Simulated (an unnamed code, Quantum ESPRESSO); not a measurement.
# 2H-ScCl2, 1 layer: capacitance across a vacuum gap, part 2 of 4

How does the Fermi level of 2H-ScCl2, 1 layer move as charge is added against a counter-electrode?

Quantum ESPRESSO 7.5; plane-wave DFT, LDA, GBRV ultrasoft pseudopotentials; geometry by the unnamed code with PAW datasets.

So far: Set-up; Geometry from the unnamed code.

## (3) Self-consistent run: charge -0.0318 e

ESM with bc3 puts vacuum below and a metal electrode at the cell's upper end, z = c/2, which holds the counter charge and sets the zero of potential. tot_charge counts missing electrons, so a negative value adds electrons. The energies and forces that the log prints for charged cells are not used here.

Level of this step: plane-wave DFT, LDA, GBRV ultrasoft pseudopotentials (Quantum ESPRESSO 7.5).

Input file q0.in:

```
&control
  prefix = 'q0'
  outdir = './out'
  pseudo_dir = './pseudo'
  calculation = 'scf'
  tprnfor = .true.
/
&system
  ibrav = 0
  nat = 3
  ntyp = 2
  ecutwfc = 40
  ecutrho = 200
  occupations = 'smearing'
  smearing = 'fd'
  degauss = 0.004
  assume_isolated = 'esm'
  esm_bc = 'bc3'
  tot_charge = -0.0318
/
&electrons
  conv_thr = 1e-08
  mixing_beta = 0.4
  electron_maxstep = 120
  mixing_mode = 'local-TF'
/
ATOMIC_SPECIES
  Cl  35.4500  cl_lda_v1.4.uspp.F.UPF
  Sc  44.9559  sc_lda_v1.uspp.F.UPF
CELL_PARAMETERS angstrom
  3.52356568690909 -0.00000000000000 -0.00000000000000
  -1.76178284345454 3.05149739676643 0.00000000000000
  -0.00000000000000 0.00000000000000 19.44515786530000
ATOMIC_POSITIONS crystal
  Cl  0.333333333333 0.666666666667 -0.031117190777
  Sc  -0.000000000000 -0.000000000000 0.051426684187
  Cl  0.333333333333 0.666666666667 0.133970559922
K_POINTS automatic
  30 30 1 0 0 0
```

Run with:

```
$ OMP_NUM_THREADS=1 mpirun -n 4 pw.x -nk 4 -in q0.in > q0.out
```

What it wrote:

```text
Program PWSCF v.7.5 starts
[citation notice left out]

     Parallel version (MPI & OpenMP), running on       4 processor cores
     Number of MPI processes:                 4
     Threads/MPI process:                     1

     MPI processes distributed on     1 nodes
[...]
Current dimensions of program PWSCF are:
     Max number of different atomic species (ntypx) = 10
     Max number of k-points (npk) =  40000
     Max angular momentum in pseudopotentials (lmaxx) =  4
     Message from routine setup:
     using ibrav=0 with symmetry is DISCOURAGED, use correct ibrav instead

     K-points division:     npool     =       4
     Subspace diagonalization in iterative solution of the eigenvalue problem:
     a serial algorithm will be used

     G-vector sticks info
     --------------------
     sticks:   dense  smooth     PW     G-vecs:    dense   smooth      PW
     Sum         595     499    151                67119    48393    8079

     Using Slab Decomposition

     bravais-lattice index     =            0
     lattice parameter (alat)  =       6.6586  a.u.
     unit-cell volume          =    1410.9234 (a.u.)^3
     number of atoms/cell      =            3
     number of atomic types    =            2
     number of electrons       =        25.03
     number of Kohn-Sham states=           17
     kinetic-energy cutoff     =      40.0000  Ry
     charge density cutoff     =     200.0000  Ry
     scf convergence threshold =      1.0E-08
     mixing beta               =       0.4000
     number of iterations used =            8  local-TF  mixing
     Exchange-correlation= SLA  PZ   NOGX NOGC
                           (   1   1   0   0   0   0   0)

     Effective Screening Medium Method
     =================================
     Boundary Conditions: Vacuum-Slab-Metal
     total charge in unit cell        =  -0.0318
     grid points for fit at edges     =        4

     celldm(1)=   6.658574  celldm(2)=   0.000000  celldm(3)=   0.000000
     celldm(4)=   0.000000  celldm(5)=   0.000000  celldm(6)=   0.000000

     crystal axes: (cart. coord. in units of alat)
               a(1) = (   1.000000  -0.000000  -0.000000 )
               a(2) = (  -0.500000   0.866025   0.000000 )
               a(3) = (  -0.000000   0.000000   5.518602 )

     reciprocal axes: (cart. coord. in units 2 pi/alat)
               b(1) = (  1.000000  0.577350  0.000000 )
               b(2) = (  0.000000  1.154701  0.000000 )
               b(3) = (  0.000000  0.000000  0.181205 )

     PseudoPot. # 1 for Cl read from file:
     ./pseudo/cl_lda_v1.4.uspp.F.UPF
     Pseudo is Ultrasoft + core correction, Zval =  7.0
     Generated by new atomic code, or converted to UPF format
     Using radial grid of  909 points,  6 beta functions with:
                l(1) =   0
                l(2) =   0
                l(3) =   1
                l(4) =   1
                l(5) =   2
                l(6) =   2
     Q(r) pseudized with  8 coefficients,  rinner =    1.300   1.300   1.300
                                                       1.300   1.300

     PseudoPot. # 2 for Sc read from file:
     ./pseudo/sc_lda_v1.uspp.F.UPF
     Pseudo is Ultrasoft + core correction, Zval = 11.0
     Generated by new atomic code, or converted to UPF format
     Using radial grid of  849 points,  6 beta functions with:
                l(1) =   0
                l(2) =   0
                l(3) =   1
                l(4) =   1
                l(5) =   2
                l(6) =   2
     Q(r) pseudized with  6 coefficients,  rinner =    1.200   1.200   1.200
                                                       1.200   1.200

     atomic species   valence    mass     pseudopotential
     Cl                7.00    35.45000     Cl( 1.00)
     Sc               11.00    44.95590     Sc( 1.00)

      6 Sym. Ops. (no inversion) found

   Cartesian axes

     site n.     atom                  positions (alat units)
         1        Cl     tau(   1) = (  -0.0000000   0.5773503  -0.1717234  )
         2        Sc     tau(   2) = (   0.0000000   0.0000000   0.2838034  )
         3        Cl     tau(   3) = (  -0.0000000   0.5773503   0.7393302  )

     number of k points=    91  Fermi-Dirac smearing, width (Ry)=  0.0040
                       cart. coord. in units 2pi/alat
        k(    1) = (   0.0000000   0.0000000   0.0000000), wk =   0.0022222
        k(    2) = (   0.0000000   0.0384900   0.0000000), wk =   0.0133333
        k(    3) = (   0.0000000   0.0769800   0.0000000), wk =   0.0133333
        k(    4) = (   0.0000000   0.1154701   0.0000000), wk =   0.0133333
        k(    5) = (   0.0000000   0.1539601   0.0000000), wk =   0.0133333
        k(    6) = (   0.0000000   0.1924501   0.0000000), wk =   0.0133333
        k(    7) = (   0.0000000   0.2309401   0.0000000), wk =   0.0133333
        k(    8) = (   0.0000000   0.2694301   0.0000000), wk =   0.0133333
        k(    9) = (   0.0000000   0.3079201   0.0000000), wk =   0.0133333
        k(   10) = (   0.0000000   0.3464102   0.0000000), wk =   0.0133333
[...]
k(   91) = (   0.3333333   0.5773503   0.0000000), wk =   0.0044444

     Dense  grid:    67119 G-vectors     FFT dimensions: (  30,  30, 180)

     Smooth grid:    48393 G-vectors     FFT dimensions: (  27,  27, 150)

     Check: negative core charge=   -0.000001

     Initial potential from superposition of free atoms

     starting charge      24.9979, renormalised to      25.0318

     negative rho (up, down):  2.940E-02 0.000E+00
     Starting wfcs are   21 randomized atomic wfcs

     Self-consistent Calculation

     iteration #  1     ecut=    40.00 Ry     beta= 0.40
     Davidson diagonalization with overlap
     ethr =  1.00E-02,  avg # of iterations =  1.0

     Threshold (ethr) on eigenvalues was too large:
     Diagonalizing with lowered threshold

     Davidson diagonalization with overlap
     ethr =  1.17E-04,  avg # of iterations = 14.6

     negative rho (up, down):  2.924E-02 0.000E+00

     total energy              =    -161.32259422 Ry
     estimated scf accuracy    <       0.05007632 Ry

     iteration #  2     ecut=    40.00 Ry     beta= 0.40
[...]
negative rho (up, down):  2.980E-02 0.000E+00

[...]
total energy              =    -161.31626434 Ry
     estimated scf accuracy    <       0.00222763 Ry

     iteration #  5     ecut=    40.00 Ry     beta= 0.40
[...]
negative rho (up, down):  2.813E-02 0.000E+00

[...]
total energy              =    -161.31661147 Ry
     estimated scf accuracy    <       0.00182582 Ry

     iteration #  6     ecut=    40.00 Ry     beta= 0.40
[...]
negative rho (up, down):  2.806E-02 0.000E+00

[...]
total energy              =    -161.31664890 Ry
     estimated scf accuracy    <       0.00202182 Ry

     iteration #  7     ecut=    40.00 Ry     beta= 0.40
[...]
negative rho (up, down):  2.816E-02 0.000E+00

[...]
total energy              =    -161.31627873 Ry
     estimated scf accuracy    <       0.00101961 Ry

     iteration #  8     ecut=    40.00 Ry     beta= 0.40
[...]
negative rho (up, down):  2.859E-02 0.000E+00

[...]
total energy              =    -161.31617470 Ry
     estimated scf accuracy    <       0.00041156 Ry

     iteration #  9     ecut=    40.00 Ry     beta= 0.40
[...]
c_bands:  1 eigenvalues not converged
[...]
negative rho (up, down):  2.841E-02 0.000E+00

[...]
total energy              =    -161.31658291 Ry
     estimated scf accuracy    <       0.00015763 Ry

     iteration # 10     ecut=    40.00 Ry     beta= 0.40
[...]
negative rho (up, down):  2.782E-02 0.000E+00

[...]
total energy              =    -161.31763450 Ry
     estimated scf accuracy    <       0.00027170 Ry

     iteration # 11     ecut=    40.00 Ry     beta= 0.40
[...]
negative rho (up, down):  2.786E-02 0.000E+00

[...]
total energy              =    -161.31761072 Ry
     estimated scf accuracy    <       0.00248179 Ry

     iteration # 12     ecut=    40.00 Ry     beta= 0.40
[...]
negative rho (up, down):  2.843E-02 0.000E+00

[...]
total energy              =    -161.31627308 Ry
     estimated scf accuracy    <       0.00193197 Ry

     iteration # 13     ecut=    40.00 Ry     beta= 0.40
[...]
negative rho (up, down):  2.869E-02 0.000E+00

[...]
total energy              =    -161.31714284 Ry
     estimated scf accuracy    <       0.00015470 Ry

     iteration # 14     ecut=    40.00 Ry     beta= 0.40
[...]
negative rho (up, down):  2.876E-02 0.000E+00

[...]
total energy              =    -161.31701842 Ry
     estimated scf accuracy    <       0.00003783 Ry

[...]
iteration # 18     ecut=    40.00 Ry     beta= 0.40
[...]
c_bands:  1 eigenvalues not converged
     c_bands:  1 eigenvalues not converged
     c_bands:  1 eigenvalues not converged
     c_bands:  1 eigenvalues not converged
     c_bands:  1 eigenvalues not converged
     c_bands:  1 eigenvalues not converged
[...]
negative rho (up, down):  2.898E-02 0.000E+00

[...]
total energy              =    -161.31699044 Ry
     estimated scf accuracy    <       0.00000337 Ry

     iteration # 19     ecut=    40.00 Ry     beta= 0.40
[...]
negative rho (up, down):  2.895E-02 0.000E+00

[...]
total energy              =    -161.31690212 Ry
     estimated scf accuracy    <       0.00000180 Ry

     iteration # 20     ecut=    40.00 Ry     beta= 0.40
[...]
negative rho (up, down):  2.896E-02 0.000E+00

[...]
total energy              =    -161.31689792 Ry
     estimated scf accuracy    <       0.00000734 Ry

     iteration # 21     ecut=    40.00 Ry     beta= 0.40
[...]
negative rho (up, down):  2.902E-02 0.000E+00

[...]
total energy              =    -161.31689419 Ry
     estimated scf accuracy    <       0.00000138 Ry

     iteration # 22     ecut=    40.00 Ry     beta= 0.40
[...]
negative rho (up, down):  2.903E-02 0.000E+00

[...]
total energy              =    -161.31689714 Ry
     estimated scf accuracy    <       0.00000041 Ry

     iteration # 23     ecut=    40.00 Ry     beta= 0.40
[...]
negative rho (up, down):  2.903E-02 0.000E+00

[...]
total energy              =    -161.31689542 Ry
     estimated scf accuracy    <       0.00000023 Ry

     iteration # 24     ecut=    40.00 Ry     beta= 0.40
[...]
negative rho (up, down):  2.904E-02 0.000E+00

[...]
total energy              =    -161.31689924 Ry
     estimated scf accuracy    <       0.00000003 Ry

     iteration # 25     ecut=    40.00 Ry     beta= 0.40
[...]
negative rho (up, down):  2.904E-02 0.000E+00

[...]
End of self-consistent calculation

          k = 0.0000 0.0000 0.0000 (  6037 PWs)   bands (ev):

   -50.8075 -29.8281 -29.6401 -29.6401 -18.4061 -17.8314  -7.8126  -5.5940
    -5.4784  -5.4784  -5.1156  -5.1156  -0.4961   0.4032   0.4032   0.6978
     0.6980

          k = 0.0000 0.0385 0.0000 (  6049 PWs)   bands (ev):

   -50.8073 -29.8275 -29.6423 -29.6406 -18.3996 -17.8285  -7.8032  -5.6007
    -5.5145  -5.4797  -5.1372  -5.1257  -0.5069   0.4014   0.4093   0.6894
     0.7108

          k = 0.0000 0.0770 0.0000 (  6061 PWs)   bands (ev):

   -50.8067 -29.8259 -29.6488 -29.6420 -18.3805 -17.8201  -7.7753  -5.6399
    -5.6019  -5.4836  -5.1970  -5.1551  -0.5397   0.3986   0.4264   0.6690
     0.7480

          k = 0.0000 0.1155 0.0000 (  6061 PWs)   bands (ev):

   -50.8057 -29.8232 -29.6594 -29.6442 -18.3493 -17.8064  -7.7302  -5.7935
    -5.6567  -5.4903  -5.2791  -5.2014  -0.5978   0.4049   0.4558   0.6504
     0.8067

          k = 0.0000 0.1540 0.0000 (  6059 PWs)   bands (ev):

   -50.8045 -29.8196 -29.6734 -29.6471 -18.3072 -17.7878  -7.6699  -6.0004
    -5.7427  -5.5006  -5.3568  -5.2608  -0.6801   0.4287   0.4986   0.6443
     0.8824

          k = 0.0000 0.1925 0.0000 (  6043 PWs)   bands (ev):

   -50.8029 -29.8153 -29.6902 -29.6506 -18.2560 -17.7651  -7.5970  -6.2347
    -5.8799  -5.5158  -5.4092  -5.3279  -0.7812   0.4726   0.5548   0.6582
     0.9697

[...]
the Fermi energy is    -1.0711 ev

!    total energy              =    -161.31689830 Ry
     estimated scf accuracy    <          7.3E-09 Ry
     smearing contrib. (-TS)   =      -0.00233526 Ry
     internal energy E=F+TS    =    -161.31456304 Ry

     The total energy is F=E-TS. E is the sum of the following terms:
     one-electron contribution =   -6215.56422586 Ry
     hartree contribution      =    3107.95746777 Ry
     xc contribution           =     -32.05118715 Ry
     ewald contribution        =    2978.34338220 Ry

     convergence has been achieved in  25 iterations

     negative rho (up, down):  2.904E-02 0.000E+00

     Forces acting on atoms (cartesian axes, Ry/au):

     atom    1 type  1   force =     0.00000000    0.00000000    0.02183307
     atom    2 type  2   force =     0.00000000    0.00000000   -0.00365203
     atom    3 type  1   force =     0.00000000    0.00000000   -0.01781843

     Total force =     0.028417     Total SCF correction =     0.000323

[...]
=------------------------------------------------------------------------------=
   JOB DONE.
=------------------------------------------------------------------------------=
[...]
```

Numbers from this step:

```
Fermi energy                                                   : -1.071 eV
vacuum line at the lower end of the cell, over the Fermi level : 4.535 eV
slope of the potential above                                   : -0.5344 eV/Å
vacuum line at the upper end of the cell, over the Fermi level : 1.071 eV
```

The potential energy, planar mean oscillates, so the rows of the table below give means over windows of 1 Å about each position, cut where the curve ends. Its maxima inside the range that stand out by 2 % of the span (Å: eV): 0.1: -3.99, 1.8: -4.14, 4.3: 3.82. Its minima: -0.5: -13.3, 1.0: -11.3, 2.6: -13.6.

Electrostatic potential energy of an electron; zero at the Fermi level. Table of potential energy, planar mean by z; means over each step:

| z (Å) | potential energy, planar mean (eV) |
| --- | --- |
| -9 | 4.53 |
| -8 | 4.53 |
| -7 | 4.53 |
| -6 | 4.53 |
| -5 | 4.53 |
| -4 | 4.53 |
| -3 | 4.52 |
| -2 | 3.95 |
| -1 | -5.87 |
| 0 | -6.87 |
| 1 | -9.73 |
| 2 | -6.95 |
| 3 | -6.05 |
| 4 | 3.49 |
| 5 | 3.57 |
| 6 | 3.06 |
| 7 | 2.53 |
| 8 | 1.99 |
| 9 | 1.46 |

The run needed 25 iterations to bring the estimated error under 1e-08 Ry.

Inside the slab this potential holds the local part of the pseudopotentials, which can be repulsive at the nuclei; only its value in the vacuum has a meaning of its own.

Gauss's law asks for a slope of 180.95 q/A = -0.535 eV/Å in the gap; the run gives -0.534.

## (4) SCF with pw.x: charge -0.0159 e

The charge is stepped; where the run before has converged, its density is the start.

q1.in is the input of step 3 with these lines changed:

```diff
@@ -1,3 +1,3 @@
 &control
-  prefix = 'q0'
+  prefix = 'q1'
   outdir = './out'
@@ -18,3 +18,3 @@
   esm_bc = 'bc3'
-  tot_charge = -0.0318
+  tot_charge = -0.0159
 /
@@ -25,2 +25,3 @@
   mixing_mode = 'local-TF'
+  startingpot = 'file'
 /
```

Run with:

```
$ cp -r out/q0.save out/q1.save
$ OMP_NUM_THREADS=1 mpirun -n 4 pw.x -nk 4 -in q1.in > q1.out
```

What it wrote:

```text
[banner, memory and clock lines left out]
Program PWSCF v.7.5 starts
[...]
Message from routine setup:
[...]
number of electrons       =        25.02
     number of Kohn-Sham states=           17
     kinetic-energy cutoff     =      40.0000  Ry
     charge density cutoff     =     200.0000  Ry
[...]
number of k points=    91  Fermi-Dirac smearing, width (Ry)=  0.0040
[...]
Dense  grid:    67119 G-vectors     FFT dimensions: (  30,  30, 180)
[...]
The initial density is read from file :
[...]
negative rho (up, down):  2.902E-02 0.000E+00
     Starting wfcs are   21 randomized atomic wfcs
[...]
negative rho (up, down):  2.901E-02 0.000E+00
[...]
estimated scf accuracy    <       0.00292090 Ry
[...]
negative rho (up, down):  2.933E-02 0.000E+00
[...]
estimated scf accuracy    <       0.00221371 Ry
[...]
negative rho (up, down):  2.912E-02 0.000E+00
[...]
estimated scf accuracy    <       0.00036285 Ry
[...]
negative rho (up, down):  2.888E-02 0.000E+00
[...]
estimated scf accuracy    <       0.00022814 Ry
[...]
negative rho (up, down):  2.865E-02 0.000E+00
[...]
estimated scf accuracy    <       0.00006513 Ry
[...]
negative rho (up, down):  2.868E-02 0.000E+00
[...]
estimated scf accuracy    <       0.00005979 Ry
[...]
negative rho (up, down):  2.869E-02 0.000E+00
[...]
estimated scf accuracy    <       0.00003051 Ry
[...]
negative rho (up, down):  2.872E-02 0.000E+00
[...]
estimated scf accuracy    <       0.00001730 Ry
[...]
negative rho (up, down):  2.876E-02 0.000E+00
[...]
estimated scf accuracy    <       0.00000604 Ry
[...]
negative rho (up, down):  2.883E-02 0.000E+00
[...]
estimated scf accuracy    <       0.00000471 Ry
[...]
negative rho (up, down):  2.894E-02 0.000E+00
[...]
estimated scf accuracy    <       0.00000337 Ry
[...]
negative rho (up, down):  2.898E-02 0.000E+00
[...]
estimated scf accuracy    <       0.00000299 Ry
[...]
negative rho (up, down):  2.898E-02 0.000E+00
[...]
estimated scf accuracy    <       0.00000063 Ry
[...]
negative rho (up, down):  2.898E-02 0.000E+00
[...]
estimated scf accuracy    <       0.00000105 Ry
[...]
negative rho (up, down):  2.901E-02 0.000E+00
[...]
estimated scf accuracy    <       0.00000083 Ry
[...]
negative rho (up, down):  2.902E-02 0.000E+00
[...]
estimated scf accuracy    <       0.00000059 Ry
[...]
negative rho (up, down):  2.903E-02 0.000E+00
[...]
estimated scf accuracy    <       0.00000081 Ry
[...]
negative rho (up, down):  2.905E-02 0.000E+00
[...]
estimated scf accuracy    <       0.00000053 Ry
[...]
negative rho (up, down):  2.905E-02 0.000E+00
[...]
estimated scf accuracy    <       0.00000002 Ry
[...]
negative rho (up, down):  2.905E-02 0.000E+00
[...]
estimated scf accuracy    <       0.00000021 Ry
[...]
negative rho (up, down):  2.905E-02 0.000E+00
[...]
estimated scf accuracy    <       0.00000014 Ry
[...]
negative rho (up, down):  2.905E-02 0.000E+00
[...]
estimated scf accuracy    <       0.00000015 Ry
[...]
negative rho (up, down):  2.905E-02 0.000E+00
[...]
the Fermi energy is    -2.7952 ev
!    total energy              =    -161.31463922 Ry
     estimated scf accuracy    <          5.9E-09 Ry
     smearing contrib. (-TS)   =      -0.00235609 Ry
     internal energy E=F+TS    =    -161.31228313 Ry
[...]
one-electron contribution =   -6212.42807165 Ry
     hartree contribution      =    3104.81339524 Ry
     xc contribution           =     -32.04098894 Ry
     ewald contribution        =    2978.34338220 Ry
     convergence has been achieved in  23 iterations
     negative rho (up, down):  2.905E-02 0.000E+00
[...]
Total force =     0.028862     Total SCF correction =     0.000329
[...]
```

This step gave:

| Quantity | Value |
| --- | --- |
| Fermi energy | -2.795 eV |
| vacuum line at the lower end of the cell, over the Fermi level | 4.531 eV |
| slope of the potential above | -0.2672 eV/Å |
| vacuum line at the upper end of the cell, over the Fermi level | 2.795 eV |

The electrode's potential over the Fermi level goes from 1.071 to 2.795 eV, the far face's from 4.535 to 4.531 eV.

[end of part 2 of 4]

[Logs are printed without paths, hosts, clocks, repeated set-up lines and the standing remarks that a program may print on its own settings, such as how far it seeks lower states.]

[Hosts, paths, dates, database ids (printed as entryN), source tags and the programs' standing remarks are cut or masked in the printed files.]

[Maps of the electrostatic potential energy from the unnamed code leave out the sawtooth potential of an applied field or a dipole correction, so their vacuum need not be flat; planar profiles and work functions include it.]
